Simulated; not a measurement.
# Zr2NOS MXene bilayer (like faces together) in a perpendicular field, part 2 of 3

Aim: how the Zr2NOS MXene bilayer (like faces together) screens a field along its normal, and what the field does to its bands. A positive field points along +c.

Plane-wave DFT, PBEsol-D3(BJ), built-in PAW.

So far. Step 2 (Relaxing the slab): The lattice constant a goes from 3.217 to 3.325 Å.

### Step 3. Single point, field 0, start network

A sawtooth potential applies the field, turning back in the middle of the vacuum. With the dipole correction the typed value is the field outside the slab. The induced dipole is small, so the SCF threshold is tight.

The cell differs from the one that the last finished run ended in (c 59.373 → 29.832 Å).

File input.yaml:

```yaml
crystal:
  lattice:
    - [3.3248058444, 0.0, 0.0]
    - [-1.6624029222, 2.8793663239, 0.0]
    - [0.0, 0.0, 29.83173608]
  atoms:
    - { symbol: S, position: [0.3333333333, 0.6666666667, 0.30169213] }
    - { symbol: Zr, position: [0.6666666667, 0.3333333333, 0.3551231561] }
    - { symbol: "N", position: [0.0, 0.0, 0.3993896842] }
    - { symbol: Zr, position: [0.3333333333, 0.6666666667, 0.4408348411] }
    - { symbol: O, position: [0.6666666667, 0.3333333333, 0.475068048] }
    - { symbol: S, position: [0.6666666667, 0.3333333333, 0.69830787] }
    - { symbol: Zr, position: [0.0, 0.0, 0.6452444245] }
    - { symbol: "N", position: [0.3333333333, 0.6666666667, 0.6006548654] }
    - { symbol: Zr, position: [0.6666666667, 0.3333333333, 0.5555287157] }
    - { symbol: O, position: [0.0, 0.0, 0.5317737111] }
kpoints:
  mp_grid: { grid: [18, 18, 1] }
  band_path:
    path: [[0, 0, 0], [0.5, 0, 0], [0.33333333, 0.33333333, 0], [0, 0, 0]]
    npoints: 16
hamiltonian:
  xc: pbesol
  dispersion: d3bj
scf:
  occupations: { method: fermi_dirac, width: 0.05 }
  convergence: { dr2_threshold: 1.0e-10 }
efield:
  axis: 3
  dipole_correction: true
  ramp_position: 0.97
  ramp_width: 0.06
  amplitude: 0
output:
  dos: { projected: true, e_range: [-6, 5] }
  bader: true
  write_potential: true
  write_density: true
  volumetric_format: npy
  elf: true
```

On the command line:

```sh
> dft run input.yaml --threads 4 --pin off --max-ram 6144MiB --backend cpu --events-out ev --progress --plain --runs-dir out
```

Numbers of over 12 decimals in the logs are rounded to 6 here.

Log:

```text
[...]
Crystal: 10 atoms, lattice volume = 285.589 Å³
Basis set: ecut = 420 eV, 5679 PW (Γ)
Bands: 51, of which v1, the nominal top of the filled ones, is band 41 counted from 1 (40 counted from 0)
Symmetry: 6 space group operations
[...]
k-points: 37 of 324 (time reversal used)
[...]
SCF iter   1: F=—  HF=-20182.180247 eV  |F-HF|=—  |Δ(HF+E_count)|=         —  Δρ=1.00e-2  dr2=2.20e0  ethr=1.77e-3  p=0.031 e·Å  D=1.95e-2 V/Å  ΔV_dip=-0.58 eV  dr2_dipole=8.32e-1  V_vac-E_F(+/−)=6.00/6.58 eV  ⟨swp⟩=8.2  Hψ=8745  notcnv=0  defer=41
efield: sawtooth ramp at fractional position 0.9700 (set: `efield.ramp_position`, or a place that a band, a saddle search or an elastic batch's reference lends), width 0.0600; the density the first Hamiltonian is built on has a dipole p = 0.031 e·Å; the dipole correction subtracts the counter field D = 1.95e-2 V/Å, which shifts the + side's vacuum level by -0.58 eV against the − side's; the planar-averaged density in the ramp window peaks in size at 1.6e-5 e/Å³
[...]
SCF iter   2: F=—  HF=-20182.141258 eV  |F-HF|=—  |Δ(HF+E_count)|=   3.90e-2  Δρ=1.03e-2  dr2=3.50e-1  ethr=1.77e-3  p=0.014 e·Å  D=8.84e-3 V/Å  ΔV_dip=-0.26 eV  dr2_dipole=1.12e-2  V_vac-E_F(+/−)=5.55/5.81 eV  ⟨swp⟩=2.2  Hψ=3264  notcnv=0  defer=81
[...]
SCF iter  12: F=-20182.069053 eV  HF=-20182.069053 eV  |F-HF|=2.91e-11  |Δ(HF+E_count)|=  7.28e-12  Δρ=5.36e-8  dr2=1.95e-11  ethr=1.00e-12  p=0.014 e·Å  D=8.63e-3 V/Å  ΔV_dip=-0.26 eV  dr2_dipole=2.25e-13  V_vac-E_F(+/−)=5.62/5.87 eV  ⟨swp⟩=12.1  Hψ=5154  notcnv=0
SCF 1 converged in 12 iterations: F = -20182.069053 eV  dr2 = 1.95e-11
[...]
NSCF: frozen V_eff on 49 k-points
efield: sawtooth ramp at fractional position 0.9700 (kept from the solve that this one continues, or follows in the run), width 0.0600; the density the first Hamiltonian is built on has a dipole p = 0.014 e·Å; the dipole correction subtracts the counter field D = 8.63e-3 V/Å, which shifts the + side's vacuum level by -0.26 eV against the − side's; the planar-averaged density in the ramp window peaks in size at 9.8e-7 e/Å³
[...]
SCF converged after 12 iterations
Free energy (F): -20182.069053 eV
[...]
Internal energy: -20182.045338 eV  (E = F + TS)
E sigma→0 (E₀):  -20182.057196 eV
Entropy (-TS):   -0.023715 eV (-2.371 meV/atom)
Fermi energy:    3.605270 eV
Dipole field:    D = 0.008635 V/Å  (p = 0.013628 e·Å, saw-weighted, corrected)
Work function:   Φ+ = 5.6165 eV   Φ− = 5.8741 eV
Levels:          The Fermi level and band energies are counted from a zero that moves with the ramp; work functions are not
[...]
--- Band table (eV; the first three rows and the last of 37) ---
  k-point 0: bands = [... 37 lower, 2.6026, 2.6840, 2.6840, 3.9621, 3.9621, 4.1379, 4.1874, 4.1874, ... 6 higher]
  k-point 1: bands = [... 37 lower, 2.4996, 2.5379, 2.6120, 3.9176, 4.0776, 4.1078, 4.3001, 4.3396, ... 6 higher]
  k-point 2: bands = [... 37 lower, 2.2449, 2.3017, 2.4565, 3.7138, 3.9845, 4.3519, 4.5067, 4.6622, ... 6 higher]
  k-point 36: bands = [... 37 lower, 0.6679, 0.7846, 0.9867, 4.1949, 4.7558, 4.9540, 5.0586, 5.5029, ... 6 higher]
--- Bader charges: 10 sites ---
  site symbol  charge [e]  shift [e]
     0      S     -0.9612     0.0008
     1     Zr      1.8346     0.0013
     2      N     -1.8514     0.0010
     3     Zr      2.1521     0.0006
     4      O     -1.3188     0.0002
     5      S     -0.9675     0.0008
     6     Zr      1.8711     0.0013
     7      N     -1.8126     0.0010
     8     Zr      2.3311     0.0002
     9      O     -1.2774     0.0008
  estimated error of the sums over rays = 8.5e-4 e
```

Elapsed: 51 s, on 4 threads of Arm Neoverse V1, shared host; peak memory 1 GiB; 3.3 min of CPU time.

Numbers from this step:

* energy at zero smearing: -20182.0572 eV
* work function, upper face: 5.616 eV
* work function, lower face: 5.874 eV
* dipole along the normal: 0.01363 e·Å
* step between the vacuum levels: -0.2576 eV

Running mean over a fixed 2.5 Å (it still follows the layers) of the planar mean; the ramp of the sawtooth is left out. Electron's electrostatic potential energy less the Fermi level against z:

```
z (Å)  electron's electrostatic potential energy less the Fermi level (eV)
    4                                                                 5.87
    5                                                                 5.87
    6                                                                 5.85
    7                                                                 5.32
    8                                                                 1.24
    9                                                                -4.05
   10                                                                -10.1
   11                                                                -10.8
   12                                                                -11.2
   13                                                                -11.9
   14                                                                -8.63
   15                                                                -6.55
   16                                                                -10.1
   17                                                                -12.4
   18                                                                -10.3
   19                                                                -10.6
   20                                                                -9.99
   21                                                                -3.15
   22                                                                 1.83
   23                                                                 5.30
   24                                                                 5.60
   25                                                                 5.62
   26                                                                 5.62
```

The density of states has structure finer than the step of the table below, so its rows give means over 0.25 eV, whole bins alone (the curve runs from -6 to 1.99 eV). Peaks (eV: height): -5.720: 16.2, -5.170: 14.7, -4.790: 19.7, -4.100: 15.8, -3.930: 15.5, -3.770: 12.3, -3.630: 12.3.

Density of states against energy, zero at the Fermi level; means over each step:

```
energy (eV)  density of states (states/eV a cell)
      -5.75                                  7.39
      -5.50                                  7.81
      -5.25                                  6.03
      -5.00                                  5.78
      -4.75                                  8.30
      -4.50                                  9.25
      -4.25                                  9.81
      -4.00                                  11.6
      -3.75                                  8.28
      -3.50                                  6.01
      -3.25                                  2.04
      -3.00                                  3.17
      -2.75                                  4.56
      -2.50                                  6.75
      -2.25                                  4.25
      -2.00                                  4.22
      -1.75                                  5.11
      -1.50                                  3.54
      -1.25                                  1.59
      -1.00                                  1.38
      -0.75                                  1.06
      -0.50                                  2.00
      -0.25                                  2.50
       0.00                                  3.26
       0.25                                  3.51
       0.50                                  2.30
       0.75                                  2.90
       1.00                                  3.80
       1.25                                  3.80
       1.50                                  4.84
       1.75                                  2.75
```

Projected DOS per atom over height of the atomic layer and energy from the Fermi level. Layers: S Zr N Zr O O Zr N Zr S from below.

Values in states/eV, 22 rows by 10 columns, each cell a mean:
```
0.08 0.58 0.22 0.96 0.08 0.05 0.86 0.17 0.61 0.12
0.10 0.62 0.18 0.99 0.09 0.15 1.15 0.27 0.75 0.15
0.12 0.47 0.14 0.73 0.09 0.09 0.68 0.18 0.79 0.22
0.14 0.48 0.10 0.65 0.09 0.08 0.50 0.08 0.51 0.13
0.14 0.39 0.10 0.60 0.07 0.12 0.63 0.08 0.66 0.19
0.21 0.47 0.10 0.66 0.09 0.13 0.43 0.08 0.70 0.22
0.22 0.37 0.07 0.44 0.09 0.12 0.19 0.06 0.57 0.18
0.24 0.32 0.05 0.32 0.08 0.03 0.04 0.01 0.06 0.02
0.49 0.32 0.06 0.17 0.05 0.01 0.02 0.04 0.06 0.16
1.35 0.48 0.12 0.05 0.02 0.02 0.04 0.10 0.24 0.63
1.58 0.41 0.14 0.04 0.03 0.04 0.05 0.23 0.49 1.79
1.35 0.31 0.16 0.06 0.06 0.06 0.05 0.24 0.32 1.56
1.71 0.55 0.30 0.13 0.21 0.21 0.09 0.53 0.42 1.95
1.17 0.42 0.12 0.06 0.08 0.11 0.05 0.22 0.40 1.17
0.37 0.20 0.13 0.05 0.20 0.37 0.05 0.34 0.23 0.44
1.14 0.59 0.62 0.18 0.96 1.41 0.18 1.08 0.58 0.89
1.28 0.96 1.36 0.31 1.83 1.26 0.34 1.58 0.85 1.08
0.59 0.69 1.47 0.38 1.49 0.73 0.38 1.67 1.09 1.19
0.19 0.50 1.66 0.53 1.10 0.47 0.40 1.59 0.80 0.53
0.14 0.53 1.64 0.70 1.24 0.52 0.43 0.80 0.28 0.13
0.12 0.35 1.16 0.73 1.06 0.71 0.48 1.14 0.46 0.17
0.14 0.41 1.11 0.71 0.99 0.91 0.48 0.74 0.38 0.16
```
Columns: height of the atomic layer (Å) from 9 to 20.8 (not evenly spaced); rows upwards: energy from the Fermi level (eV) from -5.96 to 1.96.

The electronic bands at the labelled points (eV, zero at the Fermi level):

```
  point  band 37  band 38  band 39  band 40  band 41  band 42  band 43  band 44
      Γ    -1.00    -1.00    -0.92    -0.92     0.36     0.36     0.53     0.58
halfway    -2.17    -2.09    -1.65    -1.44    -0.60    -0.15     1.42     1.56
      M    -2.54    -2.41    -1.76    -1.55    -1.14    -0.60     1.47     2.20
halfway    -3.01    -2.89    -2.33    -2.14    -0.25     0.30     1.42     2.06
      K    -3.03    -2.94    -2.82    -2.62     0.59     1.15     1.35     1.45
halfway    -2.54    -2.42    -1.91    -1.74     0.21     0.31     0.64     0.85
      Γ    -1.00    -1.00    -0.92    -0.92     0.36     0.36     0.53     0.58
```

Electrostatic potential energy in the ca plane at fractional y = 0.333, with atoms of Zr and O and S within 0.2 Å of it. With pseudopotentials it is smooth inside the atoms' cores, unlike the true potential.

Ten even steps from '0' (-60 eV) to '9' (9 eV), each cell a mean:
```
99999999999875568898888889987645789988888767
99999999999730026899987447985200478999986434
99999999998610005899995115884000278999985353
99999999998720015899996325885000378999986343
99999999999853247898888678987423588998887555
99999999999887778888878899998767889888888888
99999999988998889988767899999888899887778999
99999999888999999887767899999888998876678999
99999999988888888988778899998888899887788999
```
Columns run along c (16.0 Å, from fractional 0.19 to 0.73 of the cell; values clipped at the 3rd and 97th percentile), rows up along a (3.3 Å). Atoms in or near the plane, at fractional coordinates: Zr at (0.36, 0.67), O at (0.48, 0.67), S at (0.70, 0.67), Zr at (0.56, 0.67).

ELF in the ca plane at fractional y = 0.333, with atoms of Zr and O and S within 0.2 Å of it. It is the smooth field of the valence electrons, not physical close to the nuclei.

Ten even steps from '0' (0.00) to '9' (0.82), each cell a mean:
```
00000000000012466424763233112687411256522321
00000000000000122148898212126999822798951221
00000000000000011168359411138857943962871122
00000000000000011169679312127978933885961122
00000000000001344337885222114899611588732221
00000000000024678632332343111354212223224521
00000000000147899973113664233110025531147632
00000000000247999974224774243100036642257632
00000000000136899852112563121122013321136532
```
Columns run along c (16.0 Å, from fractional 0.11 to 0.65 of the cell), rows up along a (3.3 Å). Atoms in or near the plane, at fractional coordinates: Zr at (0.36, 0.67), O at (0.48, 0.67), Zr at (0.56, 0.67).

Valence density in the ca plane at fractional y = 0.333, with atoms of Zr and O and S within 0.2 Å of it. It is the smooth field of the valence electrons, not physical close to the nuclei.

Ten steps, logarithmic in the rise over the least value, from '0' (0.0 e/Å³) to '9' (6.7 e/Å³), each cell a mean:
```
00000000000000000122334566433323355432356653
00000000000000000012236888642223578753478875
00000000000000000011237888742223699964588886
00000000000000000011236888742223589853478885
00000000000000000112335777532223467642367764
00000000000000000123333444333333344322344443
00000000000000001234443323344444432112343333
00000000000000001234443322344445432112343333
00000000000000000133443333334344433222333333
```
Columns run along c (16.0 Å, from fractional 0.06 to 0.60 of the cell), rows up along a (3.3 Å). Atoms in or near the plane, at fractional coordinates: Zr at (0.36, 0.67), O at (0.48, 0.67), Zr at (0.56, 0.67).

The work function of the upper face is 5.62 eV.

### Step 4. Single point, field 0.03 V/Å

input.yaml: that of step 3 with these lines changed.

```diff
@@ -32,6 +32,4 @@
   ramp_width: 0.06
-  amplitude: 0
+  amplitude: 0.03
 output:
-  dos: { projected: true, e_range: [-6, 5] }
-  bader: true
   write_potential: true
@@ -39,2 +37 @@
   volumetric_format: npy
-  elf: true
```

Log:

```text
[...]
Crystal: 10 atoms, lattice volume = 285.589 Å³
Basis set: ecut = 420 eV, 5679 PW (Γ)
Bands: 51, of which v1, the nominal top of the filled ones, is band 41 counted from 1 (40 counted from 0)
Symmetry: 6 space group operations
[...]
k-points: 37 of 324 (time reversal used)
[...]
k-point 0: bands = [... 37 lower, 2.6047, 2.6819, 2.6819, 3.9618, 3.9618, 4.1386, 4.1877, 4.1877, ... 6 higher]
  k-point 1: bands = [... 37 lower, 2.5015, 2.5357, 2.6100, 3.9173, 4.0774, 4.1085, 4.3000, 4.3400, ... 6 higher]
  k-point 2: bands = [... 37 lower, 2.2425, 2.3038, 2.4543, 3.7133, 3.9852, 4.3517, 4.5065, 4.6626, ... 6 higher]
  k-point 36: bands = [... 37 lower, 0.6644, 0.7890, 0.9822, 4.1949, 4.7555, 4.9535, 5.0588, 5.5038, ... 6 higher]
[key lines of the parts left out:]
SCF converged after 15 iterations
Free energy (F): -20182.069788 eV
Fermi energy:    3.605617 eV
Dipole field:    D = 0.022392 V/Å  (p = 0.035340 e·Å, saw-weighted, corrected)
```

It took 39 s on 4 threads; peak memory 0.97 GiB; 2.5 min of CPU time.

The dipole is 0.0353 e·Å, 0.0217 e·Å from its value without field.

### Step 5. Atoms held, field -0.03 V/Å

input.yaml: that of step 4 with these lines changed.

```diff
@@ -32,3 +32,3 @@
   ramp_width: 0.06
-  amplitude: 0.03
+  amplitude: -0.03
 output:
```

Log:

```text
[...]
Crystal: 10 atoms, lattice volume = 285.589 Å³
Basis set: ecut = 420 eV, 5679 PW (Γ)
Bands: 51, of which v1, the nominal top of the filled ones, is band 41 counted from 1 (40 counted from 0)
Symmetry: 6 space group operations
[...]
k-points: 37 of 324 (time reversal used)
[...]
k-point 0: bands = [... 37 lower, 2.6005, 2.6862, 2.6862, 3.9623, 3.9623, 4.1371, 4.1870, 4.1870, ... 6 higher]
  k-point 1: bands = [... 37 lower, 2.4976, 2.5400, 2.6140, 3.9179, 4.0779, 4.1070, 4.3001, 4.3392, ... 6 higher]
  k-point 2: bands = [... 37 lower, 2.2473, 2.2997, 2.4586, 3.7143, 3.9837, 4.3522, 4.5068, 4.6618, ... 6 higher]
  k-point 36: bands = [... 37 lower, 0.6713, 0.7802, 0.9910, 4.1949, 4.7561, 4.9544, 5.0583, 5.5021, ... 6 higher]
[key lines of the parts left out:]
SCF converged after 15 iterations
Free energy (F): -20182.068970 eV
Fermi energy:    3.604883 eV
Dipole field:    D = -0.005131 V/Å  (p = -0.008097 e·Å, saw-weighted, corrected)
```

The job ended after 38 s (4 threads; peak memory 0.98 GiB; 2.5 min of CPU time).

The dipole is -0.00810 e·Å, -0.0217 e·Å from its value without field.

### Step 6. Atoms held, field 0.15 V/Å

input.yaml: that of step 5 with these lines changed.

```diff
@@ -30,5 +30,5 @@
   dipole_correction: true
-  ramp_position: 0.97
-  ramp_width: 0.06
-  amplitude: -0.03
+  ramp_position: 0.9581
+  ramp_width: 0.0838
+  amplitude: 0.15
 output:
```

Log:

```text
[...]
Crystal: 10 atoms, lattice volume = 285.589 Å³
Basis set: ecut = 420 eV, 5679 PW (Γ)
Bands: 51, of which v1, the nominal top of the filled ones, is band 41 counted from 1 (40 counted from 0)
Symmetry: 6 space group operations
[...]
k-points: 37 of 324 (time reversal used)
[...]
k-point 0: bands = [... 37 lower, 2.6126, 2.6728, 2.6728, 3.9604, 3.9604, 4.1409, 4.1886, 4.1886, ... 6 higher]
  k-point 1: bands = [... 37 lower, 2.5084, 2.5268, 2.6018, 3.9156, 4.0759, 4.1111, 4.2991, 4.3410, ... 6 higher]
  k-point 2: bands = [... 37 lower, 2.2326, 2.3114, 2.4453, 3.7106, 3.9878, 4.3502, 4.5052, 4.6638, ... 6 higher]
  k-point 36: bands = [... 37 lower, 0.6501, 0.8060, 0.9642, 4.1944, 4.7537, 4.9514, 5.0594, 5.5067, ... 6 higher]
[key lines of the parts left out:]
SCF converged after 16 iterations
Free energy (F): -20182.079242 eV
Fermi energy:    3.606600 eV
Dipole field:    D = 0.077445 V/Å  (p = 0.122228 e·Å, saw-weighted, corrected)
```

Elapsed: 38 s, on 4 threads; peak memory 0.97 GiB.

The dipole is 0.122 e·Å, 0.109 e·Å from its value without field.

### Step 7. Atoms held, field 0.25 V/Å

input.yaml: that of step 6 with these lines changed.

```diff
@@ -32,3 +32,3 @@
   ramp_width: 0.0838
-  amplitude: 0.15
+  amplitude: 0.25
 output:
```

Log:

```text
[...]
Crystal: 10 atoms, lattice volume = 285.589 Å³
Basis set: ecut = 420 eV, 5679 PW (Γ)
Bands: 51, of which v1, the nominal top of the filled ones, is band 41 counted from 1 (40 counted from 0)
Symmetry: 6 space group operations
[...]
k-points: 37 of 324 (time reversal used)
[...]
k-point 0: bands = [... 37 lower, 2.6186, 2.6647, 2.6647, 3.9587, 3.9587, 4.1420, 4.1888, 4.1888, ... 6 higher]
  k-point 1: bands = [... 37 lower, 2.5135, 2.5192, 2.5946, 3.9136, 4.0742, 4.1127, 4.2977, 4.3413, ... 6 higher]
  k-point 2: bands = [... 37 lower, 2.2242, 2.3170, 2.4374, 3.7078, 3.9893, 4.3484, 4.5035, 4.6643, ... 6 higher]
  k-point 36: bands = [... 37 lower, 0.6377, 0.8196, 0.9487, 4.1935, 4.7517, 4.9491, 5.0594, 5.5086, ... 6 higher]
[key lines of the parts left out:]
SCF converged after 16 iterations
Free energy (F): -20182.095086 eV
Fermi energy:    3.606916 eV
Dipole field:    D = 0.123328 V/Å  (p = 0.194644 e·Å, saw-weighted, corrected)
```

Run time: 39 s. Hardware: 4 threads; peak memory 0.97 GiB.

The dipole is 0.195 e·Å, 0.181 e·Å from its value without field.

[end of part 2 of 3]

[Logs are printed without paths, hosts, clocks, repeated set-up lines and the standing remarks that a program may print on its own settings, such as how far it seeks lower states.]

[Hosts, paths, dates, database ids (printed as entryN), source tags and the programs' standing remarks are cut or masked in the printed files.]

[Maps of the electrostatic potential energy from the program leave out the sawtooth potential of an applied field or a dipole correction, so their vacuum need not be flat; planar profiles and work functions include it.]

[The density of states shown here was stored with 400 of the rows of the run's finer table, so its peaks can read low, often by over a quarter, or be missed, and its means over a window can be off by a tenth or more.]
